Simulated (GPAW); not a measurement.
# Calculated records

## Settings that the conductance of CO in line between two K chains needs

The cell holds 12 atoms: 10 K, 1 C and 1 O. Cell: a = 9.000 Å, b = 9.000 Å, c = 43.019 Å, α = 90.0°, β = 90.0°, γ = 90.0°. Regions: left lead, 5 atoms (5 K); channel, 2 atoms (1 C and 1 O); right lead, 5 atoms (5 K). Vacuum lies along a and b. The structure is stacked along c, and the current runs across the ab planes.

```yaml
method: GPAW LCAO, PAW setups; Landauer transmission from Green's functions with principal layers (ASE), zero bias (and 1 further level or step)
program: GPAW 26.7.0
settings_of_one_run: DZP basis, LDA, grid spacing 0.18 Å, smearing width 0.1 eV, energies (-3, 3, 0.075) eV, broadening 0.0001 eV, 1×1×2 SCF mesh, 9 k-points along the leads, period 12.3 Å, temperature 200 K, bias (0.1, 0.2, 0.5, 1, 1.5, 2) V
cost: 18 runs, 48 min in all on 2 threads of Intel Xeon 6975P-C (Granite Rapids), shared host (the runs of this entry)
notes: The geometry was built from estimated bond lengths and not relaxed, so the numbers describe this model structure. The currents use the zero-bias T(E) throughout, which holds only while the bias is small against the distance to the nearest feature.
conductance_at_the_base_settings: 4.1e-4 G₀
range_over_the_grid_spacing_0p14_to_0p3_a: 3.0e-4 to 4.3e-4 G₀
range_over_the_periods_in_a_principal_layer_2_to_4: 4.1e-4 to 0.00196 G₀
range_over_the_energy_step_0p0125_to_0p2_ev: 3.4e-4 to 4.2e-4 G₀
range_over_the_width_of_the_vacuum_box_5_to_13_a: 4.1e-4 to 0.0241 G₀
```

At the base settings the conductance, averaged at 200 K, is 4.1e-4 G₀. In the grid spacing, 0.22 Å already gives the conductance within 3 % of the finest value tried; currents at finite bias may need more.

[Logs are printed without paths, hosts, clocks, repeated set-up lines and the standing remarks that a program may print on its own settings, such as how far it seeks lower states.]

[Hosts, paths, dates, database ids (printed as entryN), source tags and the programs' standing remarks are cut or masked in the printed files.]
